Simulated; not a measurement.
# 1T-HfS2 monolayer in a perpendicular field, part 3 of 4

What dipole does a perpendicular field induce in the 1T-HfS2 monolayer, and does the gap follow? A positive field points along +c.

Plane-wave DFT, RPBE-D3(BJ), built-in PAW (the session's first sound run).

So far, gap along the path (eV): 0.716 in steps 3, 5, 6, 7 and 8.

### 9. Response, atoms held

This step: plane-wave DFT, RPBE-D3(BJ), built-in PAW; response to a field along the normal, atoms held.

The dipoles give the slope, and the difference of two potentials shows where the field is screened.

Numbers from this step:

- equivalent conductor thickness p/(ε₀AE): 4.846 Å
- distance between the outer atoms: 2.986 Å

Dipole of the cell against applied field:

| applied field (V/Å) | dipole of the cell (e·Å) |
| --- | --- |
| -0.250 | -0.0693 |
| -0.030 | -0.00831 |
| 0.000 | 1.3e-6 |
| 0.030 | 0.00831 |
| 0.150 | 0.0416 |
| 0.250 | 0.0693 |

Local field over the applied field, running mean. From the potentials at -0.03 and 0.03 V/Å; running mean over 2.5 Å. The local field over applied field by z:

| z (Å) | local field over applied field |
| --- | --- |
| 4.08 | 1.000 |
| 4.52 | 0.999 |
| 4.95 | 0.998 |
| 5.39 | 0.994 |
| 5.83 | 0.984 |
| 6.27 | 0.960 |
| 6.70 | 0.905 |
| 7.14 | 0.802 |
| 7.58 | 0.658 |
| 8.02 | 0.501 |
| 8.45 | 0.346 |
| 8.89 | 0.211 |
| 9.33 | 0.120 |
| 9.76 | 0.0774 |
| 10.20 | 0.0620 |
| 10.78 | 0.0620 |
| 11.22 | 0.0773 |
| 11.66 | 0.120 |
| 12.10 | 0.211 |
| 12.53 | 0.346 |
| 12.97 | 0.501 |
| 13.41 | 0.658 |
| 13.84 | 0.802 |
| 14.28 | 0.905 |
| 14.72 | 0.960 |
| 15.16 | 0.984 |
| 15.59 | 0.994 |
| 16.03 | 0.998 |
| 16.47 | 0.999 |
| 16.91 | 1.000 |

Electrons, planar mean, per unit field. Table of induced electron density by z:

z (Å), induced electron density (e/Å³ per V/Å) and a bar from the least value:
```
      4.5    0.00000 ###############
      5.0    0.00001 ###############
      5.5    0.00003 ###############
      6.0    0.00010 ###############
      6.5    0.00031 ################
      7.0    0.00083 ##################
      7.5    0.00212 #######################
      8.0    0.00381 ##############################
      8.5    0.00269 ##########################
      9.0    0.00054 #################
      9.5    0.00029 ################
     10.0   -0.00071 ############
     10.5    0.00001 ###############
     11.0    0.00071 ##################
     11.5   -0.00032 ##############
     12.0   -0.00056 #############
     12.5   -0.00278 ####
     13.0   -0.00378 
     13.5   -0.00207 #######
     14.0   -0.00081 ############
     14.5   -0.00030 ##############
     15.0   -0.00010 ###############
     15.5   -0.00003 ###############
     16.0   -0.00001 ###############
     16.5    0.00000 ###############
```

The smaller of the gaps on the path and on the k-mesh, counted as 0 under 0.03 eV. The gap stays at 0.716 eV for applied field from -0.25 to 0.25 V/Å.

By hand: between -0.03 and 0.03 V/Å the dipole changes by 0.01662 e·Å, a slope of 0.2771 e·Å²/V. A perfect conductor of thickness t has p = ε₀AEt, so t = 180.95 × 0.2771 / 10.345 = 4.85 Å (e/ε₀ = 180.95 V·Å, A in Å²).

The induced dipole is that of a conductor 4.85 Å thick.

### 10. Field on, atoms free, field 0.1 V/Å

This step: plane-wave DFT, RPBE-D3(BJ), built-in PAW.

Now the atoms may follow the field. A weak field makes forces of meV/Å to tens of meV/Å, so the force tolerance is set well below the usual one.

input.yaml reads:

```yaml
crystal:
  lattice:
    - [3.4562761031, 0.0, 0.0]
    - [-1.7281380515, 2.9932229078, 0.0]
    - [0.0, 0.0, 20.9858395606]
  atoms:
    - { symbol: S, position: [0.6666666667, 0.3333333333, 0.4288606121] }
    - { symbol: Hf, position: [0.0, 0.0, 0.5] }
    - { symbol: S, position: [0.3333333333, 0.6666666667, 0.5711393879] }
kpoints:
  mp_grid: { grid: [12, 12, 1] }
hamiltonian:
  xc: rpbe
  dispersion: d3bj
scf:
  occupations: { method: fermi_dirac, width: 0.02585 }
  convergence: { dr2_threshold: 1.0e-10 }
efield:
  axis: 3
  dipole_correction: true
  ramp_position: 0.97
  ramp_width: 0.06
  amplitude: 0.1
relax:
  f_tol: 0.001
  max_steps: 60
output:
  write_potential: true
  write_density: true
  volumetric_format: npy
```

Started as:

```bash
> dft run input.yaml --threads 2 --pin off --max-ram 3072MiB --backend cpu --events-out ev --progress --plain --runs-dir out
```

Numbers of over 12 decimals in the logs are rounded to 6 here.

Output:

```text
[...]
Crystal: 3 atoms, lattice volume = 217.107 Å³
Basis set: ecut = 420 eV, 4241 PW (Γ), exchange–correlation on 48×48×288 points (8 copies of the dense FFT grid, shifted against one another)
Bands: 23, of which v1, the nominal top of the filled ones, is band 19 counted from 1 (18 counted from 0)
Symmetry: 6 space group operations
k-points: 19 of 144 (time reversal used)
[...]
SCF iter   1: F=—  HF=-17554.954952 eV  |F-HF|=—  |Δ(HF+E_count)|=         —  Δρ=2.85e-2  dr2=2.51e0  ethr=3.10e-3  p=0.029 e·Å  D=2.44e-2 V/Å  ΔV_dip=-0.51 eV  dr2_dipole=4.14e-5  V_vac-E_F(+/−)=7.58/6.22 eV  ⟨swp⟩=8.6  Hψ=2410  notcnv=0
[...]
SCF iter  13: F=-17554.212032 eV  HF=-17554.212032 eV  |F-HF|=1.82e-11  |Δ(HF+E_count)|=  2.55e-11  Δρ=7.33e-8  dr2=4.32e-11  ethr=1.00e-12  p=0.028 e·Å  D=2.31e-2 V/Å  ΔV_dip=-0.48 eV  dr2_dipole=3.43e-14  V_vac-E_F(+/−)=6.20/4.81 eV  ⟨swp⟩=8.0  Hψ=2609  notcnv=0
SCF 1 converged in 13 iterations: F = -17554.212032 eV  dr2 = 4.32e-11
[...]
relax step   1: F+E_penalty+E_count = -17554.21203220 eV  Δ(F+E_penalty+E_count) = +0.000e0 eV  max|allowed force component| = 3.963e-2 eV/Å  Δτ_max = 0.0000 Å  (13 SCF iters, accepted)
[...]
SCF iter   8: F=-17554.212057 eV  HF=-17554.212057 eV  |F-HF|=2.18e-11  |Δ(HF+E_count)|=  1.96e-10  Δρ=1.27e-7  dr2=2.91e-11  ethr=1.00e-12  p=0.029 e·Å  D=2.39e-2 V/Å  ΔV_dip=-0.50 eV  dr2_dipole=9.36e-14  V_vac-E_F(+/−)=6.19/4.82 eV  ⟨swp⟩=8.0  Hψ=2764  notcnv=0
SCF 2 converged in 8 iterations: F = -17554.212057 eV  dr2 = 2.91e-11
relax step   2: F+E_penalty+E_count = -17554.21205726 eV  Δ(F+E_penalty+E_count) = -2.507e-5 eV  max|allowed force component| = 2.004e-2 eV/Å  Δτ_max = 0.0017 Å  (8 SCF iters, accepted)
SCF iter   1: F=—  HF=-17554.212031 eV  |F-HF|=—  |Δ(HF+E_count)|=         —  Δρ=2.86e-5  dr2=1.04e-5  ethr=2.78e-7  p=0.029 e·Å  D=2.39e-2 V/Å  ΔV_dip=-0.50 eV  dr2_dipole=2.92e-6  V_vac-E_F(+/−)=6.19/4.82 eV  ⟨swp⟩=2.0  Hψ=801  notcnv=0
[...]
SCF iter   7: F=-17554.212066 eV  HF=-17554.212066 eV  |F-HF|=3.64e-11  |Δ(HF+E_count)|=  8.73e-11  Δρ=1.75e-7  dr2=3.84e-11  ethr=1.00e-12  p=0.028 e·Å  D=2.37e-2 V/Å  ΔV_dip=-0.50 eV  dr2_dipole=4.75e-15  V_vac-E_F(+/−)=6.19/4.82 eV  ⟨swp⟩=6.2  Hψ=2938  notcnv=0
SCF 3 converged in 7 iterations: F = -17554.212066 eV  dr2 = 3.84e-11
relax step   3: F+E_penalty+E_count = -17554.21206590 eV  Δ(F+E_penalty+E_count) = -8.636e-6 eV  max|allowed force component| = 7.786e-5 eV/Å  Δτ_max = 0.0006 Å  (7 SCF iters, accepted)
[...]
the band table was solved once a step of the walk had ended and its energy, with any forces and stress, was formed, with the checks that follow a solve (2376 applications of the Hamiltonian). They found nothing against the state; the energy, forces and stress were not computed again (output.eigenvalues in the input reference)
SCF converged after 7 iterations
Free energy (F): -17554.212066 eV
[...]
Internal energy: -17554.212066 eV  (E = F + TS)
E sigma→0 (E₀):  -17554.212066 eV
Entropy (-TS):   -0.000000 eV (-0.000 meV/atom)
Fermi energy:    -0.877861 eV
Dipole field:    D = 0.023653 V/Å  (p = 0.028379 e·Å, saw-weighted, corrected)
Work function:   not extracted (applied field tilts the vacuum); planar V_es + V_field profile in the machine report
[...]
--- Forces (eV/Å), atoms counted from 1 ---
  atom   1  S     -0.00000000     0.00000000    -0.00007492
  atom   2  Hf     0.00000000     0.00000000     0.00001319
  atom   3  S     -0.00000000    -0.00000000     0.00007056
  max |Σ_I F_I| component: 8.83e-6 eV/Å
--- Band table (eV; the first three rows and the last of 19) ---
  k-point 0: bands = [... 15 lower, -3.9617, -2.6805, -1.2286, -1.2286, 0.7808, 0.7808, 1.1463, 3.8373]
  k-point 1: bands = [... 15 lower, -3.9169, -2.4370, -1.8281, -1.4718, 0.7648, 1.0776, 1.3336, 3.8990]
  k-point 2: bands = [... 15 lower, -3.8171, -2.9906, -2.1656, -1.9057, 0.4842, 1.6617, 1.7691, 3.6291]
  k-point 18: bands = [... 15 lower, -5.1982, -3.6154, -3.5951, -3.4664, 1.8627, 2.2770, 2.2790, 4.8881]
--- Relaxed structure (3 steps of the walk, 3 accepted, 0 SCFs on fresh bases) ---
  F+E_penalty+E_count = -17554.21206590 eV   max|allowed force component| = 7.786e-5 eV/Å
  atoms:
    - { symbol: S, position: [0.666667, 0.333333, 0.428831] }
    - { symbol: Hf, position: [0, 0, 0.500054] }
    - { symbol: S, position: [0.333333, 0.666667, 0.571115] }
```

The job ended after 47 s (2 threads of Arm Neoverse N1, shared host; peak memory 0.42 GiB; 49 s of CPU time).

No atom moved by 0.005 Å in the relaxation.

Numbers from this step:

* dipole along the normal: 0.02838 e·Å

The relaxation took 3 steps and lowered the energy by 3.4e-5 eV; the largest force on the free atoms ends at 7.8e-5 eV/Å.

The dipole is 0.0284 e·Å, and the gap on the mesh 0.716 eV.

### 11. Field on, atoms free, field -0.1 V/Å

The opposite sign, again from the field-free geometry; the difference of the two cancels what relaxes without a field.

Edit input.yaml of step 10 so:

```diff
@@ -22,3 +22,3 @@
   ramp_width: 0.06
-  amplitude: 0.1
+  amplitude: -0.1
 relax:
```

Output:

```text
[...]
Crystal: 3 atoms, lattice volume = 217.107 Å³
Basis set: ecut = 420 eV, 4241 PW (Γ), exchange–correlation on 48×48×288 points (8 copies of the dense FFT grid, shifted against one another)
Bands: 23, of which v1, the nominal top of the filled ones, is band 19 counted from 1 (18 counted from 0)
Symmetry: 6 space group operations
k-points: 19 of 144 (time reversal used)
[...]
k-point 18: bands = [... 15 lower, -5.1982, -3.6154, -3.5951, -3.4664, 1.8627, 2.2770, 2.2790, 4.8881]
--- Relaxed structure (3 steps of the walk, 3 accepted, 0 SCFs on fresh bases) ---
  F+E_penalty+E_count = -17554.21206590 eV   max|allowed force component| = 7.778e-5 eV/Å
  atoms:
    - { symbol: S, position: [0.666667, 0.333333, 0.428885] }
    - { symbol: Hf, position: [0, 0, 0.499946] }
    - { symbol: S, position: [0.333333, 0.666667, 0.571169] }
[key lines of the parts left out:]
SCF converged after 7 iterations
Free energy (F): -17554.212066 eV
Fermi energy:    -0.877861 eV
Dipole field:    D = -0.023653 V/Å  (p = -0.028379 e·Å, saw-weighted, corrected)
```

Wall time 40 s (2 threads); peak memory 0.43 GiB; 48 s of CPU time.

No atom moved by 0.005 Å in the relaxation.

This step gave:

* dipole along the normal: -0.02838 e·Å

The relaxation took 3 steps and lowered the energy by 3.4e-5 eV; the largest force on the free atoms ends at 7.8e-5 eV/Å.

The dipole is -0.0284 e·Å, and the gap on the mesh 0.716 eV.

### 12. Response, atoms relaxed

This step: plane-wave DFT, RPBE-D3(BJ), built-in PAW; response to a field along the normal, atoms relaxed.

The same analysis on the two relaxed runs holds the ionic part too; their mesh is coarser, so small differences from the held value can come from that.

Numbers from this step:

```
equivalent conductor thickness p/(ε₀AE) : 4.964 Å
```

The dipole of the cell by applied field:

| applied field (V/Å) | dipole of the cell (e·Å) |
| --- | --- |
| -0.1000 | -0.0284 |
| 0.1000 | 0.0284 |

Local field over the applied field, running mean. From the potentials at -0.1 and 0.1 V/Å; running mean over 2.5 Å. Table of local field over applied field by z:

| z (Å) | local field over applied field |
| --- | --- |
| 4.5 | 0.999 |
| 5.0 | 0.997 |
| 5.5 | 0.992 |
| 6.0 | 0.976 |
| 6.5 | 0.929 |
| 7.0 | 0.814 |
| 7.5 | 0.680 |
| 8.0 | 0.545 |
| 8.5 | 0.419 |
| 9.0 | 0.203 |
| 9.5 | 0.0610 |
| 10.0 | -0.0630 |
| 10.5 | -0.0621 |
| 11.0 | -0.0608 |
| 11.5 | 0.0644 |
| 12.0 | 0.208 |
| 12.5 | 0.424 |
| 13.0 | 0.548 |
| 13.5 | 0.684 |
| 14.0 | 0.819 |
| 14.5 | 0.931 |
| 15.0 | 0.976 |
| 15.5 | 0.992 |
| 16.0 | 0.998 |
| 16.5 | 0.999 |

Electrons, planar mean, per unit field. The induced electron density by z:

| z (Å) | induced electron density (e/Å³ per V/Å) |
| --- | --- |
| 4.5 | 2.8e-6 |
| 5.0 | 9.8e-6 |
| 5.5 | 3.3e-5 |
| 6.0 | 1.1e-4 |
| 6.5 | 3.3e-4 |
| 7.0 | 8.9e-4 |
| 7.5 | 0.00247 |
| 8.0 | 0.00530 |
| 8.5 | 0.00419 |
| 9.0 | -3.7e-4 |
| 9.5 | -0.00655 |
| 10.0 | -0.0437 |
| 10.5 | 0.00159 |
| 11.0 | 0.0424 |
| 11.5 | 0.00599 |
| 12.0 | 3.3e-4 |
| 12.5 | -0.00437 |
| 13.0 | -0.00522 |
| 13.5 | -0.00240 |
| 14.0 | -8.7e-4 |
| 14.5 | -3.2e-4 |
| 15.0 | -1.0e-4 |
| 15.5 | -3.2e-5 |
| 16.0 | -9.4e-6 |
| 16.5 | -2.7e-6 |

The induced dipole is that of a conductor 4.96 Å thick.

### 13. With spin-orbit coupling, k-mesh 12×12×1

This step: plane-wave DFT, PBE, fully relativistic PAW with spin-orbit coupling.

Heavy atoms split their bands by spin-orbit coupling, so this run uses fully relativistic files and two-component states.

input.yaml, the sections that differ from step 11:

```yaml
kpoints:
  mp_grid: { grid: [12, 12, 1] }
  band_path:
    path: [[0, 0, 0], [0.5, 0, 0], [0.33333333, 0.33333333, 0], [0, 0, 0]]
    npoints: 16
hamiltonian:
  xc: pbe
  pseudopotentials: { kind: paw_fr }
magnetization:
  noncollinear: true
  spin_orbit: true
scf:
  occupations: { method: fermi_dirac, width: 0.02585 }
  convergence: { dr2_threshold: 1.0e-09 }
efield:
  axis: 3
  dipole_correction: true
  ramp_position: 0.97
  ramp_width: 0.06
  amplitude: 0
# crystal, output: as in step 11
# relax: removed
```

Output:

```text
[...]
non-collinear run that drives no moment, with spin-orbit: no starting moment large enough to seed its density (crystal.atoms[].spin), no starting occupations that ask for one, no magnetisation constraint and no magnetic field, so the semilocal B_xc is pinned to zero
Crystal: 3 atoms, lattice volume = 217.107 Å³
Basis set: ecut = 420 eV, 4241 PW (Γ)
Bands: 46, of which v1, the nominal top of the filled ones, is band 38 counted from 1 (37 counted from 0)
Symmetry: 6 space group operations + 6 with time reversal
k-points: 19 of 144 (time reversal used)
Projection manifold: j_resolved (fully-relativistic pseudo-atomic orbitals)
[...]
SCF iter   1: F=—  HF=-17549.386253 eV  |F-HF|=—  |Δ(HF+E_count)|=         —  Δρ=2.82e-2  dr2=2.47e0  dr2_m=0.00e0 (ungated)  ethr=3.10e-3  |M|=0.00e0 ∫|m|=0.00e0 μB  |m|>n=0.0e0 m-floor=0.0e0 τ_xc=0.0e0  β_m=0.30  p=0.000 e·Å  D=5.15e-14 V/Å  ΔV_dip=-0.00 eV  dr2_dipole=8.35e-8  V_vac-E_F(+/−)=6.99/6.99 eV  ⟨swp⟩=9.2  Hψ=4767  notcnv=0
[...]
SCF iter  13: F=-17548.610067 eV  HF=-17548.610067 eV  |F-HF|=2.47e-10  |Δ(HF+E_count)|=  2.44e-10  Δρ=1.99e-7  dr2=2.35e-10  dr2_m=0.00e0 (ungated)  ethr=2.63e-12  |M|=0.00e0 ∫|m|=0.00e0 μB  |m|>n=0.0e0 m-floor=0.0e0 τ_xc=0.0e0  p=0.000 e·Å  D=2.28e-7 V/Å  ΔV_dip=-0.00 eV  dr2_dipole=8.91e-13  V_vac-E_F(+/−)=5.58/5.58 eV  ⟨swp⟩=3.0  Hψ=1899  notcnv=0
SCF 1 converged in 13 iterations: F = -17548.610067 eV  dr2 = 2.35e-10
[...]
SCF converged after 13 iterations
Magnetization: |M| = 0.0000 μB,  M = (+0.0000, +0.0000, +0.0000) μB
Absolute magnetization: 0.0000 μB (∫|m|)
  site 0: m = (+0.0000, +0.0000, +0.0000) μB, |m| = 0.0000 μB  (R = 1.03 Å)
  site 1: m = (+0.0000, +0.0000, +0.0000) μB, |m| = 0.0000 μB  (R = 1.03 Å)
  site 2: m = (+0.0000, +0.0000, +0.0000) μB, |m| = 0.0000 μB  (R = 1.03 Å)
Free energy (F): -17548.610067 eV
[...]
Internal energy: -17548.610067 eV  (E = F + TS)
E sigma→0 (E₀):  -17548.610067 eV
Entropy (-TS):   -0.000000 eV (-0.000 meV/atom)
Fermi energy:    -0.941881 eV
Dipole field:    D = -0.000001 V/Å  (p = -0.000001 e·Å, saw-weighted, corrected)
Work function:   Φ+ = 5.5819 eV   Φ− = 5.5819 eV
[...]
--- Band table (eV; the first three rows and the last of 19) ---
  k-point 0: bands = [... 34 lower, -1.3551, -1.3551, -1.2248, -1.2248, 0.6163, 0.6163, 0.6612, 0.6612, ... 4 higher]
  k-point 1: bands = [... 34 lower, -1.9023, -1.9023, -1.5277, -1.5277, 0.6324, 0.6324, 0.9384, 0.9384, ... 4 higher]
  k-point 2: bands = [... 34 lower, -2.2520, -2.2520, -1.9567, -1.9567, 0.3643, 0.3643, 1.5019, 1.5019, ... 4 higher]
  k-point 18: bands = [... 34 lower, -3.6500, -3.6500, -3.5037, -3.5037, 1.7157, 1.7157, 2.0648, 2.0648, ... 4 higher]
```

Elapsed: 2.8 min, on 2 threads; peak memory 1 GiB.

Numbers from this step:

```
dipole along the normal            : -1.19e-6 e·Å
gap along the path                 : 0.5980 eV
smallest direct gap along the path : 1.738 eV
ionisation energy, upper face      : 5.865 eV
electron affinity, upper face      : 5.267 eV
gap, the smaller of path and mesh  : 0.5980 eV
```

Electronic bands along the path, in eV, zero at the Fermi level of the run, which the smearing sets inside the gap:

| point | band 35 | band 36 | band 37 | band 38 | band 39 | band 40 | band 41 | band 42 |
| --- | --- | --- | --- | --- | --- | --- | --- | --- |
| Γ | -0.41 | -0.41 | -0.28 | -0.28 | 1.56 | 1.56 | 1.60 | 1.60 |
| halfway | -1.44 | -1.44 | -1.28 | -1.28 | 0.90 | 0.90 | 2.98 | 2.98 |
| M | -2.10 | -2.10 | -1.42 | -1.42 | 0.32 | 0.32 | 4.15 | 4.15 |
| halfway | -2.69 | -2.69 | -2.12 | -2.12 | 1.38 | 1.38 | 3.72 | 3.72 |
| K | -2.71 | -2.71 | -2.56 | -2.56 | 2.66 | 2.66 | 3.01 | 3.01 |
| halfway | -2.29 | -2.29 | -1.33 | -1.33 | 1.78 | 1.78 | 2.03 | 2.03 |
| Γ | -0.41 | -0.41 | -0.28 | -0.28 | 1.56 | 1.56 | 1.60 | 1.60 |

The gap is 0.60 eV, with the valence edge 5.86 eV and the conduction edge 5.27 eV under the upper vacuum level.

### 14. With spin-orbit coupling, k-mesh 12×12×1, field 0.2 V/Å

The same in a field along the normal.

Edit input.yaml of step 13 so:

```diff
@@ -11,5 +11,3 @@
   mp_grid: { grid: [12, 12, 1] }
-  band_path:
-    path: [[0, 0, 0], [0.5, 0, 0], [0.33333333, 0.33333333, 0], [0, 0, 0]]
-    npoints: 16
+  band_path: { path: [[0, 0, 0], [0.12, 0, 0]], npoints: 24 }
 hamiltonian:
@@ -28,3 +26,3 @@
   ramp_width: 0.06
-  amplitude: 0
+  amplitude: 0.2
 output:
```

Output:

```text
[...]
Crystal: 3 atoms, lattice volume = 217.107 Å³
Basis set: ecut = 420 eV, 4241 PW (Γ)
Bands: 46, of which v1, the nominal top of the filled ones, is band 38 counted from 1 (37 counted from 0)
Symmetry: 6 space group operations + 6 with time reversal
k-points: 19 of 144 (time reversal used)
[...]
k-point 1: bands = [... 34 lower, -1.9050, -1.9024, -1.5294, -1.5288, 0.6298, 0.6321, 0.9367, 0.9371, ... 4 higher]
  k-point 2: bands = [... 34 lower, -2.2538, -2.2532, -1.9584, -1.9577, 0.3619, 0.3638, 1.4989, 1.5015, ... 4 higher]
  k-point 18: bands = [... 34 lower, -3.6774, -3.6253, -3.5084, -3.5006, 1.7140, 1.7147, 2.0612, 2.0655, ... 4 higher]
[key lines of the parts left out:]
SCF converged after 13 iterations
Magnetization: |M| = 0.0000 μB,  M = (+0.0000, +0.0000, +0.0000) μB
Free energy (F): -17548.615618 eV
Fermi energy:    -0.943212 eV
Dipole field:    D = 0.046267 V/Å  (p = 0.055512 e·Å, saw-weighted, corrected)
```

It took 2.2 min on 2 threads; peak memory 1 GiB; 3.7 min of CPU time.

Numbers from this step:

```
dipole along the normal            : 0.05551 e·Å
gap along the path                 : 1.768 eV
smallest direct gap along the path : 1.841 eV
gap, the smaller of path and mesh  : 0.5981 eV
```

The dipole is 0.0555 e·Å, and the gap 0.598 eV.

[end of part 3 of 4]

[Logs are printed without paths, hosts, clocks, repeated set-up lines and the standing remarks that a program may print on its own settings, such as how far it seeks lower states.]

[Hosts, paths, dates, database ids (printed as entryN), source tags and the programs' standing remarks are cut or masked in the printed files.]

[Maps of the electrostatic potential energy from the program leave out the sawtooth potential of an applied field or a dipole correction, so their vacuum need not be flat; planar profiles and work functions include it.]
